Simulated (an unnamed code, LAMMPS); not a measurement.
# A ladder of settings on glassy 67P2O5-33MgO (mol %) (80 atoms), part 4 of 4

Aim: see how far forces, energy, pressure and gap of glassy 67P2O5-33MgO (mol %) (80 atoms) move when the settings change, and what each change costs. A setting counts as converged where the r.m.s. difference of forces stays under 1 % of the r.m.s. force.

unnamed code; Kohn-Sham DFT, PBE, PAW (set soft_2), plane waves.

The cell: 20 P, 5 Mg and 55 O. The quench rate of 25 K/ps is orders of magnitude faster than experiment. The starting topology of bonds comes from the classical model. Only the Γ point is sampled in the main run, in a cell whose shortest periodic width is 10 Å.

So far. Step 11 (Cutoff 500 eV): Forces differ from the reference by 0.98 meV/Å r.m.s., 0.073 % of their size, well within a tolerance of 1 %; the energy by -3.6 meV/atom and the pressure by +0.020 GPa. Step 12 (Another try, on a changed input): The fault in the input: a keyword of another program (ENCUT = 0.3). The fix is to take the foreign keyword out.

## 14. What the reference run shows

With the settings judged, the reference run is read for its physics.

Neighbours are counted within 2.11 Å (O-P), 2.68 Å (O-Mg).

Length of the force by element and coordination:

```
element  coordination  atoms  mean length of the force (eV/Å)  spread  least  most
     Mg           all      5                             1.07   0.276  0.765  1.58
      O           all     55                             1.64   0.900  0.389  3.89
      O             1      9                            0.931   0.542  0.424  2.19
      O             2     43                             1.80   0.866  0.482  3.89
      O             3      3                             1.55    1.15  0.389  3.12
      P           all     20                             3.20    1.10   1.03  5.12
      P             4     17                             3.35   0.925   1.60  5.12
      P             5      2                             2.80    1.76   1.03  4.56
      P             6      1                             1.57       0   1.57  1.57
```

States in the cell by windows of 1 eV, zero at the Fermi level; the larger projections on atomic orbitals stand beside the total:

```
from (eV)  to (eV)  total   O p  P p  O s
      -10       -9    6.4   4.4  0.7  0.8
       -9       -8   21.3  15.9  2.1  2.1
       -8       -7   30.0  24.0  2.6  2.2
       -7       -6   42.0  36.3  2.3  1.9
       -6       -5   39.4  34.6  1.8  1.7
       -5       -4   45.0  41.1  1.6  1.2
       -4       -3   43.4  40.5  1.3  0.6
       -3       -2   30.3  28.7  0.7  0.2
       -2       -1   21.5  20.4  0.5  0.1
       -1        0    0.7   0.7  0.0  0.0
        0        1    1.0   0.1  0.1  0.2
        1        2    4.3   0.8  0.7  0.8
        2        3    6.6   1.0  1.3  1.2
        3        4    8.7   1.0  1.9  1.2
        4        5   14.2   2.0  4.5  1.9
```

Between -26 and -10 eV lie 160 more states.

The stored curve holds about 440 of the 480 electrons; the rest, give or take the few that broadening carries across the Fermi level, lie in deeper levels below its range.

The levels nearest the highest filled one (over half full), pooled over k-points and spins:

```
level less the highest filled one (eV)  occupation
                                -0.474           2
                                -0.423           2
                                -0.411           2
                                -0.349           2
                                -0.238           2
                                     0           2
                                  2.03           0
                                  2.87           0
                                  3.00           0
                                  3.39           0
                                  3.74           0
                                  3.91           0
```

Valence density in the ac plane at fractional y = 0.466, with atoms of P and Mg and O within 0.2 Å of it. It is the smooth field of the valence electrons, not physical close to the nuclei.

Values in units of 1e0 e/Å³, 13 rows by 16 columns, each cell a mean:
```
3.0 1.1 0.4 1.5 2.7 0.6 0.4 0.5 0.2 0.0 0.0 0.0 0.1 0.1 0.1 1.0
2.1 1.0 0.5 2.4 4.4 1.0 0.5 0.4 0.1 0.0 0.0 0.0 0.0 0.0 0.1 0.7
0.1 0.1 0.1 0.2 0.3 0.3 1.6 3.2 0.6 0.0 0.0 0.0 0.0 0.0 0.0 0.0
0.0 0.0 0.1 0.1 0.1 0.1 0.8 1.5 0.3 0.0 0.0 0.0 0.0 0.0 0.0 0.0
0.0 0.0 0.1 0.1 0.2 5.5 3.2 0.1 0.0 0.0 0.0 0.0 0.0 0.0 0.0 0.0
0.0 0.0 0.0 0.1 0.3 7.4 4.3 0.1 0.0 0.0 0.0 0.1 0.5 0.7 0.2 0.0
0.2 0.2 0.1 0.1 0.2 0.1 0.1 0.0 0.0 0.0 0.1 0.2 2.9 5.4 0.9 0.1
2.9 2.4 0.3 0.1 0.2 0.1 0.0 0.0 0.0 0.1 0.1 0.1 0.7 1.3 0.4 0.5
2.0 1.6 0.2 0.0 0.0 0.0 0.0 0.0 0.0 0.0 0.0 0.0 0.1 0.3 0.3 0.4
0.1 0.1 0.1 0.0 0.0 0.0 0.1 0.3 0.3 0.2 0.3 0.2 0.3 1.1 0.8 0.1
0.0 0.0 0.1 0.2 0.1 0.0 0.2 0.5 0.4 1.5 4.7 2.2 0.5 0.6 0.4 0.1
0.0 0.0 0.1 0.1 0.1 0.0 0.3 0.7 0.5 1.0 2.8 1.5 0.4 0.5 0.3 0.0
0.2 0.1 0.1 0.1 0.1 0.1 0.6 1.7 0.6 0.1 0.1 0.1 0.3 0.5 0.2 0.1
```
Columns run along a (10.3 Å), rows up along c (10.3 Å). Atoms in or near the plane, at fractional coordinates: P at (0.50, 0.16), P at (0.80, 0.14), Mg at (0.36, 0.60), O at (0.82, 0.48), O at (0.65, 0.16), O at (0.26, 0.90).

Electrostatic potential energy in the ac plane at fractional y = 0.466, with atoms of P and Mg and O within 0.2 Å of it. With pseudopotentials it is smooth inside the atoms' cores, unlike the true potential.

Ten even steps from '_' (-46 eV) to '@' (11 eV), each cell a mean:
```
++++######%%%%####%%%%%%%%%%%%@@@@@@@@@@@@@@@@@@@@@@@@@@%%
....==++++**--....++######%%@@@@@@@@@@@@@@@@@@@@@@@@@@@@++
----++==++**::__..++****##%%@@@@@@@@@@@@@@@@@@@@@@@@@@@@##
%%%%######%%##++**%%########@@@@@@@@@@@@@@@@@@@@@@@@@@@@@@
@@@@@@%%@@@@@@@@@@@@%%##==--**@@@@@@@@@@@@@@@@@@@@@@@@@@@@
@@@@@@@@@@@@@@@@@@@@@@##--::++@@@@@@@@@@@@@@@@@@@@@@@@@@@@
@@@@@@@@@@@@@@@@@@%%%%%%##**%%@@@@@@@@@@@@@@@@@@@@@@@@@@@@
@@@@@@@@@@@@@@@@%%##**##%%%%@@@@@@@@@@@@@@@@@@@@@@@@@@@@@@
@@@@@@@@@@@@@@%%##::__..**%%@@@@@@@@@@@@@@@@@@@@@@@@@@@@@@
@@@@@@@@@@@@@@%%**______==%%@@@@@@@@@@@@@@@@@@@@@@@@@@@@@@
@@@@@@@@@@@@@@%%##==..--**%%@@@@@@@@@@@@@@@@%%####@@@@@@@@
@@@@@@@@@@@@@@@@%%%%####%%@@@@@@@@@@@@@@@@%%++....++@@@@@@
@@@@@@@@@@@@@@@@@@@@@@@@@@@@@@@@@@@@@@@@@@%%==____==%%@@@@
**==++%%@@@@@@@@@@@@@@@@@@@@@@@@@@@@@@@@@@@@%%++++##%%%%%%
::__::##@@@@@@@@@@@@@@@@@@@@@@@@@@@@@@@@@@@@@@@@@@@@%%%%%%
++--++%%@@@@@@@@@@@@@@@@@@@@@@@@@@@@@@@@@@@@@@@@@@@@@@%%%%
@@%%@@@@@@@@@@@@@@@@@@@@@@@@@@@@@@@@@@@@@@@@@@@@%%%%%%@@@@
@@@@@@@@@@@@@@@@@@@@@@@@@@%%####%%@@@@@@@@@@%%%%##**%%@@@@
@@@@@@@@@@@@@@@@@@@@@@%%##==::::++##****####++==++##%%@@@@
@@@@@@@@@@@@@@@@@@@@@@%%++______::==..__::--______++%%@@@@
@@@@@@@@@@@@@@@@@@@@@@%%++..____::==..__::::______--##@@@@
@@@@@@@@@@@@@@@@@@@@@@%%##==::--**##**++**++..__..++%%@@@@
@@@@@@@@@@@@@@@@@@@@@@@@##++**##%%@@@@@@%%##**++**%%@@@@@@
@@@@@@@@@@@@@@@@@@@@@@%%##++**%%@@@@@@@@@@@@%%%%%%@@@@@@@@
```
Columns run along a (10.3 Å; values clipped at the 3rd and 97th percentile), rows up along c (10.3 Å). Atoms in or near the plane, at fractional coordinates: P at (0.50, 0.16), P at (0.80, 0.14), Mg at (0.36, 0.60), O at (0.82, 0.48), O at (0.65, 0.16), O at (0.26, 0.90).

## 15. Local order

Bonds and neighbours are counted at the geometry of the runs.

Density 2.44 g/cm³, 13.80 Å³ an atom.

g(r), total and by pair (bins of 0.2 Å):

```
r (Å)  total   O-O   O-P  O-Mg   P-P  P-Mg  Mg-Mg
 1.40   1.14  0.00  3.31  0.00  0.00  0.00   0.00
 1.60   3.29  0.00  9.59  0.00  0.00  0.00   0.00
 1.80   0.27  0.00  0.67  0.45  0.00  0.00   0.00
 2.00   0.47  0.00  0.22  4.67  0.00  0.00   0.00
 2.20   0.28  0.23  0.00  2.06  0.00  0.00   0.00
 2.40   1.41  2.93  0.00  0.28  0.00  0.00   0.00
 2.60   1.34  2.83  0.00  0.00  0.00  0.00   0.00
 2.80   0.23  0.45  0.05  0.00  0.00  0.00   0.00
 3.00   0.54  0.73  0.18  0.37  1.19  0.93   0.00
 3.20   1.03  0.87  0.50  0.93  4.56  2.56   0.00
 3.40   0.86  0.91  0.56  0.55  0.58  4.17   6.18
 3.60   0.80  0.70  1.13  0.85  0.00  0.33   0.00
 3.80   1.38  0.75  2.49  1.33  0.45  0.64   2.54
 4.00   1.31  0.86  2.05  1.72  0.55  0.81   0.00
 4.20   1.06  0.97  1.29  0.82  1.01  0.49   2.02
 4.40   1.00  0.93  0.87  1.81  1.12  0.90   1.75
 4.60   1.06  1.17  0.74  1.45  1.55  0.83   0.00
 4.80   1.22  1.60  0.87  0.82  1.14  0.76   0.00
 5.00   0.94  1.03  0.80  0.71  1.41  0.90   0.00
```

Bonds by pair of elements; cutoffs follow the first minimum of g(r), held within bounds set by covalent radii, and pairs that aren't listed don't count as bonded:

```
pair A-B  cutoff (Å)  bonds  mean length (Å)  spread (Å)  shortest (Å)  B about A  A about B
     O-P        2.11     84             1.57       0.089          1.45       1.53        4.2
    O-Mg        2.68     20             2.07       0.105          1.86      0.364          4
```

How many atoms have how many bonded neighbours:

```
element  mean  1   2  3   4  5  6
     Mg     4  0   0  0   5  0  0
      O  1.89  9  43  3   0  0  0
      P   4.2  0   0  0  17  2  1
```

Oxygen atoms by the number of network formers (Si, P, Ge, B, Al, As, Ga) bound to them:

```
network formers bound to O  O atoms  per cent
                         0        0         0
                         1       26      47.3
                         2       29      52.7
```

Network units: each former by its oxygen neighbours and how many of them bridge to another former:

```
former  O neighbours  bridging O  atoms
     P             4           1      1
     P             4           2      5
     P             4           3     11
     P             5           4      2
     P             6           6      1
```

Rings of the network by King's shortest-path rule, up to 12 atoms, one path for each pair of neighbours; H, halogens, alkali and alkaline-earth atoms are left out, and the last column divides by all other atoms, bonded or not:

```
ring size (atoms)  rings  per network atom
                8      1             0.013
               10      1             0.013
               12      2             0.027
```

First main peaks of g(r), for some of the pairs, lie near 2.5 Å (O-O), 1.5 Å (O-P), 2.1 Å (O-Mg), 3.1 Å (P-P) and 3.4 Å (P-Mg). With the cutoffs above, all Mg atoms have 4, 78 % of O atoms have 2 and 85 % of P atoms have 4 bonded neighbours. 53 % of the oxygens bridge two formers (P) and 47 % are non-bridging. The commonest P unit has 4 oxygens, 3 of them shared with other formers (11 of 20 atoms). Rings of 12 atoms are the most common (50 % of those counted); sizes run from 8 to 12, where the search stops.

The surroundings of P18, which has 6 bonded neighbours where the commonest count for P is 4, nearest first, numbered as they follow in the input and with coordinates relative to it.

```
atom      x      y      z  distance (Å)  bonds     Fx     Fy  Fz (eV/Å)
 P18   0.00   0.00   0.00          0.00      6   1.40  -0.71       0.06
 O59   0.75   0.38   1.36          1.61      2  -2.36  -1.08      -2.12
 O29  -0.76  -0.60  -1.32          1.64      2  -0.51   0.78      -0.59
 O27  -1.00   1.36   0.04          1.69      2   0.14  -0.56      -0.21
 O31   1.19   0.82  -0.98          1.75      2  -2.31   0.83       1.80
 O71   1.16  -1.53  -0.09          1.92      2  -0.14  -1.13       0.06
 O28  -1.18  -1.23   0.94          1.95      2   0.53   2.23       1.15
 P20   1.53   0.83   2.65          3.17      4   1.32   1.44       0.98
 P13  -2.13   2.41  -0.03          3.21      4  -1.94   1.72       1.37
  P7   2.53   0.98  -1.73          3.22      4   0.95  -0.43      -2.77
 P15  -1.39  -1.27  -2.61          3.22      4   3.30  -1.13       2.18
```

The column of bonds counts only the pairs O-P within 2.11 Å, O-Mg within 2.68 Å; other neighbours, such as metal atoms beside each other in a compound, aren't counted, and periodic images can show an atom twice.

## 16. Outcome

```json
{
  "free energy per atom": "-699.5166 eV/atom",
  "pressure": "-0.4414 GPa",
  "r.m.s. force component": "1.336 eV/Å",
  "gap (highest filled to lowest empty level)": "2.028 eV",
  "wall time of the 9 DFT runs": "7.4 min"
}
```

In words: Tightening the reference moves its forces by 0.073 % with a cutoff of 500 eV, 0.56 % with the k-mesh 2×2×2 and 0.001 % with the preset high at the same cutoff, within the tolerance. Among the changes of functional, dispersion, potentials or spin set against this reference, functional HSE06 moves the forces most, by 322 meV/Å r.m.s. (24 %). The gap changes by +1.74 eV with HSE06.

In the run with charge -1 (smearing 0.025 eV, spin polarised): the moment of 0.92 μB falls short of a whole electron because smearing spreads the odd electron over both spins. In the reference run: between filled and empty levels lie 2.03 eV (at Γ alone); a semilocal functional tends to put such gaps too low. In a disordered cell it changes from sample to sample, and tail or defect levels can set it. With the cutoffs above, all Mg atoms have 4, 78 % of O atoms have 2 and 85 % of P atoms have 4 bonded neighbours. 53 % of the oxygens bridge two formers (P) and 47 % are non-bridging.

**Limits.** The force components of 1.3 eV/Å r.m.s. hold both thermal displacement and the mismatch between the potential that made the cell and DFT. The pressure of a single frame lacks the kinetic term. Charged cells carry a uniform neutralising background, with no correction for images.

Measured cost of this study's runs, whether or not they are used above (MgP4O11, 80 atoms), on shared hosts:

| program | run | level | charge | k-mesh | cutoff | hardware | runs | wall time |
| --- | --- | --- | --- | --- | --- | --- | --- | --- |
| unnamed code | SCF and DOS | PBE | 0 | 1×1×1 | 420 eV | 4 threads of Arm Neoverse V2 | 2 | 14 to 16 s each |
| unnamed code | SCF and DOS | RPBE | 0 | 1×1×1 | 420 eV | 4 threads of Arm Neoverse V2 | 1 | 13 s |
| unnamed code | SCF and DOS | PBE | 0 | 1×1×1 | 600 eV | 4 threads of Arm Neoverse V2 | 1 | 23 s |
| unnamed code | SCF and DOS | PBE | 0 | 2×2×2 | 420 eV | 4 threads of Arm Neoverse V2 | 1 | 2 min |
| unnamed code | SCF and DOS | PBE, spin-polarised | -1 | 1×1×1 | 420 eV | 4 threads of Arm Neoverse V2 | 1 | 35 s |
| unnamed code | SCF and DOS | HSE06 | 0 | 1×1×1 | 420 eV | 4 threads of Arm Neoverse V2 | 1 | 3.2 min |
| unnamed code | SCF and DOS | PBE+D3(BJ) | 0 | 1×1×1 | 420 eV | 4 threads of Arm Neoverse V2 | 1 | 15 s |
| unnamed code | SCF and DOS | PBE | 0 | 1×1×1 | 500 eV | 4 threads of Arm Neoverse V2 | 1 | 18 s |

[Logs are printed without paths, hosts, clocks, repeated set-up lines and the standing remarks that a program may print on its own settings, such as how far it seeks lower states.]

[Hosts, paths, dates, database ids (printed as entryN), source tags and the programs' standing remarks are cut or masked in the printed files.]
